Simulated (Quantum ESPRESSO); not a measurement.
# Bands by layer and vacuum level of the (110) face of bcc Mo (4-atom slab), part 4 of 5

How far below the vacuum do the levels of the (110) face of bcc Mo (4-atom slab) lie, and where along the normal do they sit?

Quantum ESPRESSO 7.5; DFT, PBEsol, plane waves, ultrasoft GBRV pseudopotentials, scalar-relativistic.

So far. Step 5 (Projected DOS and spectra): At the Fermi level the DOS is 3.64 states/eV a cell, and on the broadened curves Mo 4d holds 78 % of the total there.

## (6) Bands by layer

The bands are solved at chosen points on the fixed potential, and their plane-wave coefficients give each state's share by layer.

bands.in

```
&control
  calculation = 'bands'
  prefix = 'pes'
  outdir = './tmp'
  pseudo_dir = './pp'
  verbosity = 'high'
/
&system
  ibrav = 0
  nat = 4
  ntyp = 1
  ecutwfc = 40.0
  ecutrho = 200.0
  occupations = 'smearing'
  nbnd = 36
  smearing = 'fd'
  degauss = 0.00367
/
&electrons
  conv_thr = 2.4e-08
  mixing_beta = 0.3
  electron_maxstep = 120
  mixing_mode = 'local-TF'
  diago_full_acc = .true.
/
ATOMIC_SPECIES
Mo 95.9500 mo_pbesol_v1.uspp.F.UPF
CELL_PARAMETERS angstrom
 3.146999920 0.000000000 0.000000000
 1.573499960 2.225265680 0.000000000
 0.000000000 0.000000000 20.675795800
ATOMIC_POSITIONS crystal
Mo 0.000000000 0.000000000 0.655462350
Mo 0.500000000 0.000000000 0.553813290
Mo 0.000000000 0.000000000 0.446186710
Mo 0.500000000 0.000000000 0.344537650
K_POINTS crystal
38
 0.50000000 0.00000000 0.00000000 1
 0.45000000 0.00000000 0.00000000 1
 0.40000000 0.00000000 0.00000000 1
 0.35000000 0.00000000 0.00000000 1
 0.30000000 0.00000000 0.00000000 1
 0.25000000 0.00000000 0.00000000 1
 ! [... 30 more points ...]
 0.44444444 -0.44444444 0.00000000 1
 0.47222222 -0.47222222 0.00000000 1
```

Run with:

```console
OMP_NUM_THREADS=1 mpirun -n 4 pw.x -nk 4 -in bands.in > bands.out
```

The program printed:

```text
[banner, memory and clock lines left out]
Program PWSCF v.7.5 starts

          URL

     Atomic positions and unit cell read from directory:
     ./tmp/pes.save/

     Message from routine setup:
     using ibrav=0 with symmetry is DISCOURAGED, use correct ibrav instead

     G-vector sticks info

     bravais-lattice index     =            0
     lattice parameter (alat)  =       5.9470  a.u.
     unit-cell volume          =     977.0965 (a.u.)^3
     number of atoms/cell      =            4
     number of atomic types    =            1
     number of electrons       =        56.00
     number of Kohn-Sham states=           36
     kinetic-energy cutoff     =      40.0000  Ry
     charge density cutoff     =     200.0000  Ry
     Exchange-correlation= SLA  PW   PSX  PSC
                           (   1   4  10   8   0   0   0)

     celldm(1)=   5.946968  celldm(2)=   0.000000  celldm(3)=   0.000000
     celldm(4)=   0.000000  celldm(5)=   0.000000  celldm(6)=   0.000000

     crystal axes: (cart. coord. in units of alat)
               a(1) = (   1.000000   0.000000   0.000000 )
               a(2) = (   0.500000   0.707107   0.000000 )
               a(3) = (   0.000000   0.000000   6.570002 )

     reciprocal axes: (cart. coord. in units 2 pi/alat)
               b(1) = (  1.000000 -0.707107  0.000000 )
               b(2) = (  0.000000  1.414213  0.000000 )
               b(3) = (  0.000000  0.000000  0.152207 )

     PseudoPot. # 1 for Mo read from file:
     ./pp/mo_pbesol_v1.uspp.F.UPF
     Pseudo is Ultrasoft + core correction, Zval = 14.0
     Generated by new atomic code, or converted to UPF format
     Using radial grid of  889 points,  6 beta functions with:
                l(1) =   0
                l(2) =   0
                l(3) =   1
                l(4) =   1
                l(5) =   2
                l(6) =   2
     Q(r) pseudized with  6 coefficients,  rinner =    1.000   1.000   1.000
                                                       1.000   1.000

     atomic species   valence    mass     pseudopotential
     Mo               14.00    95.95000     Mo( 1.00)

      8 Sym. Ops., with inversion, found ( 4 have fractional translation)

                                    s                        frac. trans.

      isym =  1     identity

 cryst.   s( 1) = (     1          0          0      )
                  (     0          1          0      )
                  (     0          0          1      )

 cart.    s( 1) = (  1.0000000  0.0000000  0.0000000 )
                  (  0.0000000  1.0000000  0.0000000 )
                  (  0.0000000  0.0000000  1.0000000 )

      isym =  2     180 deg rotation - cart. axis [0,0,1]

 cryst.   s( 2) = (    -1          0          0      )
                  (     0         -1          0      )
                  (     0          0          1      )

 cart.    s( 2) = ( -1.0000000  0.0000000  0.0000000 )
                  (  0.0000000 -1.0000000  0.0000000 )
                  (  0.0000000  0.0000000  1.0000000 )

      isym =  3     180 deg rotation - cart. axis [0,1,0]

 cryst.   s( 3) = (    -1          0          0      )    f =(  0.5000000 )
                  (    -1          1          0      )       (  0.0000000 )
                  (     0          0         -1      )       (  0.0000000 )

 cart.    s( 3) = ( -1.0000000  0.0000000  0.0000000 )    f =(  0.5000000 )
                  (  0.0000000  1.0000000  0.0000000 )       (  0.0000000 )
                  (  0.0000000  0.0000000 -1.0000000 )       (  0.0000000 )

      isym =  4     180 deg rotation - cart. axis [1,0,0]

 cryst.   s( 4) = (     1          0          0      )    f =( -0.5000000 )
                  (     1         -1          0      )       (  0.0000000 )
                  (     0          0         -1      )       (  0.0000000 )

 cart.    s( 4) = (  1.0000000  0.0000000  0.0000000 )    f =( -0.5000000 )
                  (  0.0000000 -1.0000000  0.0000000 )       (  0.0000000 )
                  (  0.0000000  0.0000000 -1.0000000 )       (  0.0000000 )

      isym =  5     inversion

 cryst.   s( 5) = (    -1          0          0      )    f =(  0.5000000 )
                  (     0         -1          0      )       (  0.0000000 )
                  (     0          0         -1      )       (  0.0000000 )

 cart.    s( 5) = ( -1.0000000  0.0000000  0.0000000 )    f =(  0.5000000 )
                  (  0.0000000 -1.0000000  0.0000000 )       (  0.0000000 )
                  (  0.0000000  0.0000000 -1.0000000 )       (  0.0000000 )

      isym =  6     inv. 180 deg rotation - cart. axis [0,0,1]

 cryst.   s( 6) = (     1          0          0      )    f =( -0.5000000 )
                  (     0          1          0      )       (  0.0000000 )
                  (     0          0         -1      )       (  0.0000000 )

 cart.    s( 6) = (  1.0000000  0.0000000  0.0000000 )    f =( -0.5000000 )
                  (  0.0000000  1.0000000  0.0000000 )       (  0.0000000 )
                  (  0.0000000  0.0000000 -1.0000000 )       (  0.0000000 )

      isym =  7     inv. 180 deg rotation - cart. axis [0,1,0]

 cryst.   s( 7) = (     1          0          0      )
                  (     1         -1          0      )
                  (     0          0          1      )

 cart.    s( 7) = (  1.0000000  0.0000000  0.0000000 )
                  (  0.0000000 -1.0000000  0.0000000 )
                  (  0.0000000  0.0000000  1.0000000 )

      isym =  8     inv. 180 deg rotation - cart. axis [1,0,0]

 cryst.   s( 8) = (    -1          0          0      )
                  (    -1          1          0      )
                  (     0          0          1      )

 cart.    s( 8) = ( -1.0000000  0.0000000  0.0000000 )
                  (  0.0000000  1.0000000  0.0000000 )
                  (  0.0000000  0.0000000  1.0000000 )

   Cartesian axes

     site n.     atom                  positions (alat units)
         1        Mo     tau(   1) = (   0.0000000   0.0000000   4.3063890  )
         2        Mo     tau(   2) = (   0.5000000   0.0000000   3.6385544  )
         3        Mo     tau(   3) = (   0.0000000   0.0000000   2.9314476  )
         4        Mo     tau(   4) = (   0.5000000   0.0000000   2.2636131  )

   Crystallographic axes

     site n.     atom                  positions (cryst. coord.)
         1        Mo     tau(   1) = (  0.0000000  0.0000000  0.6554623  )
         2        Mo     tau(   2) = (  0.5000000  0.0000000  0.5538133  )
         3        Mo     tau(   3) = (  0.0000000  0.0000000  0.4461867  )
         4        Mo     tau(   4) = (  0.5000000  0.0000000  0.3445376  )

     number of k points=    38  Fermi-Dirac smearing, width (Ry)=  0.0037
[...]
k(   33) = (   0.3333333  -0.3333333   0.0000000), wk =   0.0526316
        k(   34) = (   0.3611111  -0.3611111   0.0000000), wk =   0.0526316
        k(   35) = (   0.3888889  -0.3888889   0.0000000), wk =   0.0526316
        k(   36) = (   0.4166667  -0.4166667   0.0000000), wk =   0.0526316
        k(   37) = (   0.4444444  -0.4444444   0.0000000), wk =   0.0526316
        k(   38) = (   0.4722222  -0.4722222   0.0000000), wk =   0.0526316

     Dense  grid:    46745 G-vectors     FFT dimensions: (  30,  24, 180)

     Smooth grid:    33363 G-vectors     FFT dimensions: (  24,  24, 160)

     Dynamical RAM for                 wfc:       2.29 MB

     Dynamical RAM for     wfc (w. buffer):       2.29 MB

     Dynamical RAM for           str. fact:       0.71 MB

     Dynamical RAM for           local pot:       0.00 MB

     Dynamical RAM for          nlocal pot:       4.59 MB

     Dynamical RAM for                qrad:       1.14 MB

     Dynamical RAM for          rho,v,vnew:       5.11 MB

     Dynamical RAM for           G-vectors:       2.93 MB

     Dynamical RAM for          h,s,v(r/c):       0.24 MB

     Dynamical RAM for          <psi|beta>:       0.04 MB

     Dynamical RAM for                 psi:       4.59 MB

     Dynamical RAM for                hpsi:       4.59 MB

     Dynamical RAM for                spsi:       4.59 MB

     Dynamical RAM for      wfcinit/wfcrot:       4.62 MB

     Dynamical RAM for           addusdens:      34.41 MB

     The potential is recalculated from file :
     ./tmp/pes.save/charge-density

     negative rho (up, down):  2.928E-03 0.000E+00
     Starting wfcs are   52 randomized atomic wfcs

     Band Structure Calculation
     Davidson diagonalization with overlap

     Computing kpt #:     1  of    10 on this pool

     Computing kpt #:     2  of    10 on this pool

     Computing kpt #:     3  of    10 on this pool

     Computing kpt #:     4  of    10 on this pool

     Computing kpt #:     5  of    10 on this pool

     Computing kpt #:     6  of    10 on this pool

     Computing kpt #:     7  of    10 on this pool

     Computing kpt #:     8  of    10 on this pool

     Computing kpt #:     9  of    10 on this pool

     Computing kpt #:    10  of    10 on this pool

     ethr =  4.29E-11,  avg # of iterations = 35.6

     End of band structure calculation

          k = 0.5000-0.3536 0.0000 (  4184 PWs)   bands (ev):

   -54.4068 -54.4068 -54.1975 -54.1975 -29.3447 -29.3447 -29.0109 -29.0109
   -28.3903 -28.3903 -28.3528 -28.3528 -27.9944 -27.9944 -27.7891 -27.7891
     1.4671   1.4671   2.4720   2.4720   3.3219   3.3219   3.8587   3.8587
     5.6677   5.6677   7.5878   7.5878   8.0933   8.0933   8.2519   8.2519
     9.2055   9.2055   9.2794   9.2794

          k = 0.4500-0.3182 0.0000 (  4187 PWs)   bands (ev):

   -54.4222 -54.4008 -54.1997 -54.1996 -29.3340 -29.3146 -29.0059 -28.9811
   -28.4601 -28.3805 -28.3286 -28.3021 -28.0200 -27.9718 -27.7963 -27.7820
     1.4777   1.5230   2.4811   2.5026   3.2985   3.4027   3.8242   3.9629
     5.5127   5.6233   7.4151   7.4348   8.0166   8.0511   8.2914   8.3302
     8.9130   9.1221   9.2847   9.3530

          k = 0.4000-0.2828 0.0000 (  4200 PWs)   bands (ev):

   -54.4456 -54.4041 -54.2062 -54.2053 -29.2853 -29.2471 -28.9797 -28.9145
   -28.5075 -28.3923 -28.2957 -28.2211 -28.0459 -27.9549 -27.8027 -27.7755
     1.5370   1.6420   2.5142   2.5696   3.3322   3.5366   3.8421   4.1401
     5.2268   5.3973   6.9233   7.0326   7.8241   8.0534   8.2906   8.4523
     8.5595   8.9770   9.0358   9.3082

          k = 0.3500-0.2475 0.0000 (  4195 PWs)   bands (ev):

   -54.4751 -54.4157 -54.2168 -54.2140 -29.2076 -29.1571 -28.9530 -28.8174
   -28.5027 -28.3915 -28.2566 -28.1427 -28.0691 -27.9468 -27.8065 -27.7701
     1.5881   1.8014   2.5492   2.6472   3.4206   3.7057   3.8723   4.3672
     4.9491   5.0984   6.2555   6.4399   7.6663   7.9985   8.1844   8.2020
     8.4633   8.6379   8.8387   9.1045

          k = 0.3000-0.2121 0.0000 (  4183 PWs)   bands (ev):

[...]
8.0263   8.5224   8.7501   8.7561

          k = 0.2500-0.1768 0.0000 (  4181 PWs)   bands (ev):

[...]
7.8678   8.2845   8.4661   8.6904

          k = 0.2000-0.1414 0.0000 (  4172 PWs)   bands (ev):

[...]
7.8296   8.0241   8.3189   8.5580

          k = 0.1500-0.1061 0.0000 (  4162 PWs)   bands (ev):

[...]
7.7864   7.9026   8.3019   8.3690

          k = 0.1000-0.0707 0.0000 (  4154 PWs)   bands (ev):

[...]
7.7732   8.0344   8.2831   8.3426

          k = 0.0500-0.0354 0.0000 (  4140 PWs)   bands (ev):

[...]
8.0045   8.1502   8.2742   8.3824

          k = 0.0000 0.0000 0.0000 (  4135 PWs)   bands (ev):

[...]
8.1747   8.2563   8.3047   8.3645

          k = 0.0000 0.0707 0.0000 (  4149 PWs)   bands (ev):

[...]
7.7507   8.1029   8.1366   8.4397

          k = 0.0000 0.1414 0.0000 (  4141 PWs)   bands (ev):

[...]
7.2339   7.6943   7.8064   8.5736

          k = 0.0000 0.2121 0.0000 (  4117 PWs)   bands (ev):

[...]
6.8212   7.2263   7.4969   8.7428

          k = 0.0000 0.2828 0.0000 (  4123 PWs)   bands (ev):

[...]
6.8316   6.9275   7.4084   8.7537

          k = 0.0000 0.3536 0.0000 (  4128 PWs)   bands (ev):

[...]
7.1690   7.5234   7.6346   8.6341

          k = 0.0000 0.4243 0.0000 (  4140 PWs)   bands (ev):

[...]
k = 0.0000 0.4950 0.0000 (  4160 PWs)   bands (ev):

[...]
k = 0.0000 0.5657 0.0000 (  4170 PWs)   bands (ev):

[...]
k = 0.0000 0.6364 0.0000 (  4176 PWs)   bands (ev):

[...]
k = 0.0000 0.7071 0.0000 (  4178 PWs)   bands (ev):

[...]
k = 0.0278-0.0589 0.0000 (  4146 PWs)   bands (ev):

[...]
k = 0.0556-0.1179 0.0000 (  4146 PWs)   bands (ev):

[...]
k = 0.0833-0.1768 0.0000 (  4144 PWs)   bands (ev):

[...]
k = 0.1111-0.2357 0.0000 (  4151 PWs)   bands (ev):

[...]
k = 0.1389-0.2946 0.0000 (  4158 PWs)   bands (ev):

[...]
k = 0.1667-0.3536 0.0000 (  4152 PWs)   bands (ev):

[...]
k = 0.2778-0.5893 0.0000 (  4201 PWs)   bands (ev):

[...]
8.7296   9.2587   9.9545  10.2795

          k = 0.3056-0.6482 0.0000 (  4175 PWs)   bands (ev):

[...]
8.8167   9.2007   9.5126   9.7489

          k = 0.3333-0.7071 0.0000 (  4180 PWs)   bands (ev):

[...]
8.8565   9.0980   9.1277   9.3775

          k = 0.3611-0.7660 0.0000 (  4184 PWs)   bands (ev):

[...]
8.8533   9.0845   9.3390   9.4961

          k = 0.3889-0.8250 0.0000 (  4177 PWs)   bands (ev):

[...]
8.8090   9.0220   9.6556   9.7593

          k = 0.4167-0.8839 0.0000 (  4177 PWs)   bands (ev):

[...]
8.7586   8.8852   9.8690   9.9027

          k = 0.4444-0.9428 0.0000 (  4181 PWs)   bands (ev):

   -54.4023 -54.3931 -54.1880 -54.1880 -29.3030 -29.2982 -28.9850 -28.9633
   -28.4520 -28.4254 -28.3787 -28.3515 -28.0619 -28.0524 -27.8825 -27.8719
     1.7459   1.7960   2.7097   2.8311   3.3918   3.3951   4.0494   4.1189
     5.2284   5.3392   6.5480   7.2491   7.2850   7.3961   8.2476   8.4496
     8.6605   8.7632   9.8174   9.9611

          k = 0.4722-1.0017 0.0000 (  4186 PWs)   bands (ev):

   -54.4067 -54.4022 -54.1951 -54.1951 -29.3346 -29.3324 -29.0064 -28.9965
   -28.4139 -28.3759 -28.3689 -28.3550 -28.0120 -28.0116 -27.8149 -27.8110
     1.5340   1.5618   2.5166   2.5932   3.3322   3.3601   3.8844   3.9347
     5.5058   5.6174   7.0826   7.7083   7.7353   7.9894   8.3477   8.3515
     8.5559   8.9595   9.5658   9.9326

     XML data file, pseudopotentials, collected wavefunctions

                                        0.00s GPU  (     490 calls)
```

Wall time 56 s (4 MPI ranks of Intel Xeon at 2.50GHz (Skylake/Cascade Lake), shared host).

A(k,E), total over k along the path and E. Zero: Fermi level.

Ten even steps from '0' (0.0 eV⁻¹) to '9' (7.5 eV⁻¹), each cell a mean:
```
764456710142476345861031233347
447555430343344755543433311125
312443233465531344244432211042
020213334532112122334443311321
011132256520002033232521143320
001021035410001012014100324300
412234355400130334335213310114
032526984221013433885643022230
003365347013201346335453212310
012430023421012341001442245420
444322212220244422222454421134
443321110222344322111124334544
111111101431111101110233566531
444410002244444430001345444234
111231022222211222002223320311
233123231243234223223100000033
210113321004420102331100000002
000101100000000010110100000000
000010010000000001001000000000
000001110000000001110000000000
000000100000000000100000000000
000000000000000000000000000000
```
Columns: k along the path (Å⁻¹) from 0 to 6.20 (not evenly spaced); rows upwards: E (eV) from -7.7 to 1.82.

A(k,E), top over k along the path and E. Zero: Fermi level.

Values in eV⁻¹, 12 rows by 16 columns, each cell a mean:
```
1.37 1.27 1.27 1.26 0.23 0.89 0.94 1.32 1.23 1.33 1.13 0.67 0.65 0.59 0.63 1.25
0.76 0.70 0.87 0.74 0.87 1.20 1.09 0.66 0.83 0.84 0.82 1.01 0.81 0.41 0.35 0.89
0.18 0.39 0.79 0.87 1.51 0.92 0.14 0.41 0.36 0.79 0.93 0.98 0.49 1.17 1.00 0.29
0.54 0.69 0.89 1.11 1.55 0.44 0.23 0.42 0.89 0.91 1.06 0.83 0.82 0.56 0.69 0.53
0.21 0.99 1.27 1.17 1.05 0.49 0.57 0.38 1.10 1.31 1.26 1.38 0.94 0.56 0.93 0.21
0.90 0.87 0.54 0.39 0.54 0.51 0.33 0.94 0.80 0.43 0.41 0.85 1.00 0.91 0.68 0.88
0.68 0.45 0.30 0.26 0.34 0.78 0.46 0.62 0.41 0.29 0.24 0.40 0.79 1.06 1.20 0.79
0.84 0.84 0.44 0.12 0.64 0.92 1.16 0.84 0.82 0.25 0.18 0.70 0.86 0.75 0.55 0.75
0.46 0.40 0.66 0.80 0.39 0.45 0.57 0.45 0.39 0.77 0.79 0.30 0.10 0.08 0.11 0.45
0.06 0.08 0.20 0.33 0.15 0.04 0.16 0.05 0.13 0.25 0.29 0.12 0.02 0.02 0.02 0.05
0.02 0.02 0.15 0.20 0.06 0.01 0.02 0.01 0.02 0.19 0.19 0.03 0.01 0.01 0.01 0.01
0.01 0.01 0.02 0.05 0.01 0.01 0.01 0.01 0.01 0.03 0.04 0.01 0.01 0.01 0.01 0.01
```
Columns: k along the path (Å⁻¹) from 0 to 6.20 (not evenly spaced); rows upwards: E (eV) from -7.7 to 1.82.

(Part 4 of 5 ends here.)

[Logs are printed without paths, hosts, clocks, repeated set-up lines and the standing remarks that a program may print on its own settings, such as how far it seeks lower states.]

[Hosts, paths, dates, database ids (printed as entryN), source tags and the programs' standing remarks are cut or masked in the printed files.]

[Maps of the electrostatic potential energy from the unnamed code leave out the sawtooth potential of an applied field or a dipole correction, so their vacuum need not be flat; work functions include it.]
